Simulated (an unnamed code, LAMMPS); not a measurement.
# Amorphous ZrO2 at 4.47 g/cm^3 (84 atoms): geometry optimisation, part 2 of 4

Aim: bring amorphous ZrO2 at 4.47 g/cm^3 (84 atoms) to a nearby minimum of the energy and see what moves.

unnamed code; Kohn-Sham DFT, PBE, PAW (set soft_2), plane waves.

The cell: 28 Zr and 56 O. The quench rate of 50 K/ps far exceeds what a furnace or splat quench reaches. The starting topology of bonds comes from the classical model. Only the Γ point is sampled in the main run, in a cell whose shortest periodic width is 11 Å.

So far. Step 3 (Single point at the start): Neighbours are counted within 2.82 Å (O-Zr).

## (4) Relaxation

With the cell held, the atoms are moved downhill towards a nearby minimum.

input.yaml

```yaml
crystal:
  lattice:
    - [10.8609, 0.0, 0.0]
    - [0.0, 10.8609, 0.0]
    - [0.0, 0.0, 10.8609]
  atoms:
    [... the 84 atom lines of step 3 ...]
kpoints:
  mp_grid: { grid: [1, 1, 1] }
hamiltonian:
  xc: pbe
scf:
  occupations: { method: fermi_dirac, width: 0.025 }
output:
  forces: true
relax:
  f_tol: 0.04
  max_steps: 250
```

Launch:

```sh
$ dft run input.yaml --threads 4 --pin off --max-ram 8192MiB --backend cpu --events-out ev --progress --plain --runs-dir out
```

Numbers of over 12 decimals in the logs are rounded to 6 here.

Output:

```text
[...]
Crystal: 84 atoms, lattice volume = 1281.143 Å³
Basis set: ecut = 420 eV, 25173 PW (Γ), exchange–correlation on 150×150×150 points (8 copies of the dense FFT grid, shifted against one another)
Bands: 420, of which v1, the nominal top of the filled ones, is band 336 counted from 1 (335 counted from 0)
Symmetry: 1 space group operations
[...]
k-points: 1
[...]
SCF iter   1: F=—  HF=-149052.728273 eV  |F-HF|=—  |Δ(HF+E_count)|=         —  Δρ=3.71e-3  dr2=1.47e-1  ethr=1.77e-3  ⟨swp⟩=5.0  Hψ=1556  notcnv=0  defer=39
[...]
SCF iter   7: F=-149052.711106 eV  HF=-149052.711106 eV  |F-HF|=3.90e-7  |Δ(HF+E_count)|=   3.85e-5  Δρ=2.54e-5  dr2=9.56e-6  ethr=5.95e-9  ⟨swp⟩=4.0  Hψ=1069  notcnv=0
SCF 1 converged in 7 iterations: F = -149052.711106 eV  dr2 = 9.56e-6
[...]
relax step   1: F+E_penalty+E_count = -149052.71110611 eV  Δ(F+E_penalty+E_count) = +0.000e0 eV  max|allowed force component| = 1.874e0 eV/Å  Δτ_max = 0.0000 Å  (7 SCF iters, dr2 threshold 4.00e-5 eV, accepted)
[...]
relax step   2: F+E_penalty+E_count = -149054.08644136 eV  Δ(F+E_penalty+E_count) = -1.375e0 eV  max|allowed force component| = 1.069e0 eV/Å  Δτ_max = 0.1712 Å  (8 SCF iters, dr2 threshold 1.00e-4 eV, accepted)
[...]
relax step   3: F+E_penalty+E_count = -149054.68828447 eV  Δ(F+E_penalty+E_count) = -6.018e-1 eV  max|allowed force component| = 4.681e-1 eV/Å  Δτ_max = 0.0750 Å  (6 SCF iters, dr2 threshold 7.14e-5 eV, accepted)
relax step   4: F+E_penalty+E_count = -149055.27493819 eV  Δ(F+E_penalty+E_count) = -5.867e-1 eV  max|allowed force component| = 2.347e-1 eV/Å  Δτ_max = 0.2000 Å  (7 SCF iters, dr2 threshold 4.20e-5 eV, accepted)
relax step   5: F+E_penalty+E_count = -149055.55014124 eV  Δ(F+E_penalty+E_count) = -2.752e-1 eV  max|allowed force component| = 2.873e-1 eV/Å  Δτ_max = 0.2000 Å  (7 SCF iters, dr2 threshold 1.06e-5 eV, accepted)
relax step   6: F+E_penalty+E_count = -149055.76346299 eV  Δ(F+E_penalty+E_count) = -2.133e-1 eV  max|allowed force component| = 1.533e-1 eV/Å  Δτ_max = 0.2000 Å  (7 SCF iters, dr2 threshold 2.08e-5 eV, accepted)
relax step   7: F+E_penalty+E_count = -149055.86437125 eV  Δ(F+E_penalty+E_count) = -1.009e-1 eV  max|allowed force component| = 9.426e-2 eV/Å  Δτ_max = 0.2000 Å  (7 SCF iters, dr2 threshold 6.70e-6 eV, accepted)
relax step   8: F+E_penalty+E_count = -149055.89757273 eV  Δ(F+E_penalty+E_count) = -3.320e-2 eV  max|allowed force component| = 2.154e-1 eV/Å  Δτ_max = 0.2000 Å  (8 SCF iters, dr2 threshold 2.53e-6 eV, accepted)
relax step   9: F+E_penalty+E_count = -149055.89051916 eV  Δ(F+E_penalty+E_count) = +7.054e-3 eV  max|allowed force component| = 4.089e-1 eV/Å  Δτ_max = 0.0894 Å  (7 SCF iters, dr2 threshold 1.75e-5 eV, rejected (line search))
relax step  10: F+E_penalty+E_count = -149055.92343165 eV  Δ(F+E_penalty+E_count) = -2.586e-2 eV  max|allowed force component| = 1.329e-1 eV/Å  Δτ_max = 0.0447 Å  (9 SCF iters, accepted)
relax step  11: F+E_penalty+E_count = -149055.95314411 eV  Δ(F+E_penalty+E_count) = -2.971e-2 eV  max|allowed force component| = 7.449e-2 eV/Å  Δτ_max = 0.1000 Å  (7 SCF iters, dr2 threshold 6.73e-6 eV, accepted)
relax step  12: F+E_penalty+E_count = -149055.98801756 eV  Δ(F+E_penalty+E_count) = -3.487e-2 eV  max|allowed force component| = 7.759e-2 eV/Å  Δτ_max = 0.1462 Å  (8 SCF iters, dr2 threshold 1.74e-6 eV, accepted)
relax step  13: F+E_penalty+E_count = -149056.00814101 eV  Δ(F+E_penalty+E_count) = -2.012e-2 eV  max|allowed force component| = 1.286e-1 eV/Å  Δτ_max = 0.2000 Å  (8 SCF iters, dr2 threshold 1.89e-6 eV, accepted)
relax step  14: F+E_penalty+E_count = -149055.81281930 eV  Δ(F+E_penalty+E_count) = +1.953e-1 eV  max|allowed force component| = 4.991e-1 eV/Å  Δτ_max = 0.2000 Å  (7 SCF iters, dr2 threshold 1.65e-5 eV, rejected (line search))
relax step  15: F+E_penalty+E_count = -149056.02449928 eV  Δ(F+E_penalty+E_count) = -1.636e-2 eV  max|allowed force component| = 4.170e-2 eV/Å  Δτ_max = 0.0376 Å  (10 SCF iters, accepted)
[...]
relax step  16: F+E_penalty+E_count = -149056.02630519 eV  Δ(F+E_penalty+E_count) = -1.806e-3 eV  max|allowed force component| = 1.565e-2 eV/Å  Δτ_max = 0.0177 Å  (8 SCF iters, accepted)
SCF converged after 8 iterations
Free energy (F): -149056.026305 eV
[...]
Internal energy: -149056.026305 eV  (E = F + TS)
E sigma→0 (E₀):  -149056.026305 eV
Fermi energy:    8.393958 eV
[...]
--- Forces (eV/Å), atoms counted from 1 ---
  atom   1  Zr    -0.00948385    -0.00729813    -0.00694023
  atom   2  Zr    -0.00703378    -0.01018657    -0.00200310
  atom   3  Zr    -0.00604920     0.00563130    -0.00122284
  atom   4  Zr     0.00001681     0.00173967     0.00502465
  atom   5  Zr     0.00379402    -0.00516969     0.01099335
  atom   6  Zr    -0.00252665    -0.00034145     0.00698048
  atom   7  Zr     0.00275411     0.01433923    -0.01564801
  atom   8  Zr    -0.00032992    -0.00373937     0.01255223
  atom   9  Zr     0.00459833    -0.00392435    -0.00144534
  atom  10  Zr     0.00024724     0.00347873    -0.00384185
  atom  11  Zr     0.01114964     0.00016926     0.00822444
  atom  12  Zr    -0.01175611     0.00508330    -0.00211193
  atom  13  Zr    -0.00164007    -0.00548660    -0.00898767
  atom  14  Zr     0.00699731     0.00002089    -0.00280950
[...]
atom  83  O      0.00301581    -0.00212410     0.00050656
  atom  84  O     -0.00156128     0.00342610     0.00124287
  max |Σ_I F_I| component: 5.74e-5 eV/Å
--- Relaxed structure (16 steps of the walk, 14 accepted, 0 SCFs on fresh bases) ---
  F+E_penalty+E_count = -149056.02630519 eV   max|allowed force component| = 1.565e-2 eV/Å
  atoms:
    - { symbol: Zr, position: [0.065685, 0.173715, 0.422914] }
    - { symbol: Zr, position: [0.839562, 0.384792, 0.189854] }
    - { symbol: Zr, position: [0.575789, 0.503861, 0.627260] }
    - { symbol: Zr, position: [0.551336, 0.847186, 0.577508] }
[...]
- { symbol: O, position: [0.069054, 0.792787, 0.199343] }
```

The job ended after 1.8 min (4 threads of Intel Xeon at 2.60GHz (Ice Lake), shared host; peak memory 1.8 GiB; 6.7 min of CPU time).

The steps of the relaxation:

```
step  energy less that of the first step (eV)  largest force component (eV/Å)
   1                                   0.0000                          1.8737
   2                                  -1.3753                          1.0688
   3                                  -1.9772                          0.4681
   4                                  -2.5638                          0.2347
   5                                  -2.8390                          0.2873
   6                                  -3.0524                          0.1533
   7                                  -3.1533                          0.0943
   8                                  -3.1865                          0.2154
   9                                  -3.1794                          0.4089
  10                                  -3.2123                          0.1329
  11                                  -3.2420                          0.0745
  12                                  -3.2769                          0.0776
  13                                  -3.2970                          0.1286
  14                                  -3.1017                          0.4991
  15                                  -3.3134                          0.0417
  16                                  -3.3152                          0.0156
```

Relaxation steps 9, 14 were tried and not accepted.

The atoms that moved most (Å):

```
atom      dx      dy      dz  length
 O35   0.692  -0.258  -0.079   0.742
 O70  -0.100  -0.406   0.500   0.652
 O41  -0.494  -0.394  -0.157   0.651
 O82   0.452  -0.395  -0.139   0.617
Zr20   0.251  -0.356  -0.404   0.594
 O42  -0.239   0.440   0.307   0.587
 Zr8   0.462  -0.083   0.227   0.522
 O66   0.351  -0.320  -0.161   0.502
```

The relaxation changed the energy by -39.5 meV/atom, and atoms moved by 0.30 Å r.m.s., 0.74 Å at most.

## (5) Local order after relaxation

Bonds before and after, by the cutoffs listed below:

```
pair  bonds before  bonds after  mean before (Å)  mean after (Å)  spread before (Å)  spread after (Å)
O-Zr           164          159            2.179           2.155              0.111             0.166
```

Density 4.47 g/cm³, 15.25 Å³ an atom.

Pair distribution functions g(r), in bins of 0.2 Å:

```
r (Å)  total   O-O  O-Zr  Zr-Zr
 1.90   0.71  0.00  1.59   0.00
 2.10   3.36  0.00  7.56   0.00
 2.30   0.74  0.00  1.67   0.00
 2.50   0.23  0.30  0.21   0.00
 2.70   0.81  1.64  0.18   0.00
 2.90   1.23  2.64  0.12   0.00
 3.10   1.11  2.35  0.14   0.00
 3.30   1.12  1.55  0.41   2.25
 3.50   0.89  1.11  0.50   1.50
 3.70   0.83  0.48  0.76   2.56
 3.90   0.92  0.55  0.88   2.56
 4.10   1.02  0.85  1.12   1.31
 4.30   1.14  0.90  1.31   1.43
 4.50   0.81  0.56  1.22   0.20
 4.70   1.11  0.56  1.78   0.65
 4.90   1.09  0.95  1.36   0.55
 5.10   1.05  0.93  1.32   0.45
 5.30   0.97  1.15  0.80   0.88
```

Bonds by pair of elements; cutoffs follow the first minimum of g(r), held within bounds set by covalent radii, and pairs that aren't listed don't count as bonded:

```
pair A-B  cutoff (Å)  bonds  mean length (Å)  spread (Å)  shortest (Å)  B about A  A about B
    O-Zr        2.88    159             2.15       0.166          1.92       2.84       5.68
```

How many atoms have how many bonded neighbours:

```
element  mean   2   3  4   5   6  7
      O  2.84  13  39  4   0   0  0
     Zr  5.68   0   0  0  11  15  2
```

Bond angles, per cent of each kind in bins of 5°:

```
angle (°)  O-Zr-O  Zr-O-Zr
    60–65     0.8      0.0
    65–70     1.9      0.0
    70–75     6.4      0.0
    75–80    10.1      0.6
    80–85    10.9      0.0
    85–90     8.2      0.6
    90–95    12.2      2.6
   95–100     9.3     12.3
  100–105     5.8     18.2
  105–110     5.6      6.5
  110–115     3.7      6.5
  115–120     2.1      7.1
  120–125     1.1      7.8
  125–130     1.3     10.4
  130–135     1.3      6.5
  135–140     2.1      2.6
  140–145     1.9      6.5
  145–150     1.3      0.0
  150–155     2.4      7.1
  155–160     3.5      2.6
  160–165     3.7      1.3
  165–170     2.4      0.6
  170–175     1.6      0.0
  175–180     0.5      0.0
```

Bond angles (no mean is given where the spread exceeds 20°):

```
  angle  count  mean (°)  spread (°)
 O-Zr-O    377         -           -
Zr-O-Zr    154       119        19.3
```

Bond length by coordination (bonds to H left out):

```
element  coordination  atoms  mean bond length (Å)
      O             2     13                  1.99
      O             3     39                  2.17
      O             4      4                  2.32
     Zr             5     11                  2.10
     Zr             6     15                  2.18
     Zr             7      2                  2.22
```

First main peaks of g(r), for some of the pairs, lie near 3.0 Å (O-O) and 2.1 Å (O-Zr). By these cutoffs 70 % of O atoms have 3 and 54 % of Zr atoms have 6 bonded neighbours. Bonds at O atoms with 2 neighbours average 1.99 Å, against 2.32 Å at those with 4.

(Continued in part 3 of 4.)

[Logs are printed without paths, hosts, clocks, repeated set-up lines and the standing remarks that a program may print on its own settings, such as how far it seeks lower states.]

[Hosts, paths, dates, database ids (printed as entryN), source tags and the programs' standing remarks are cut or masked in the printed files.]
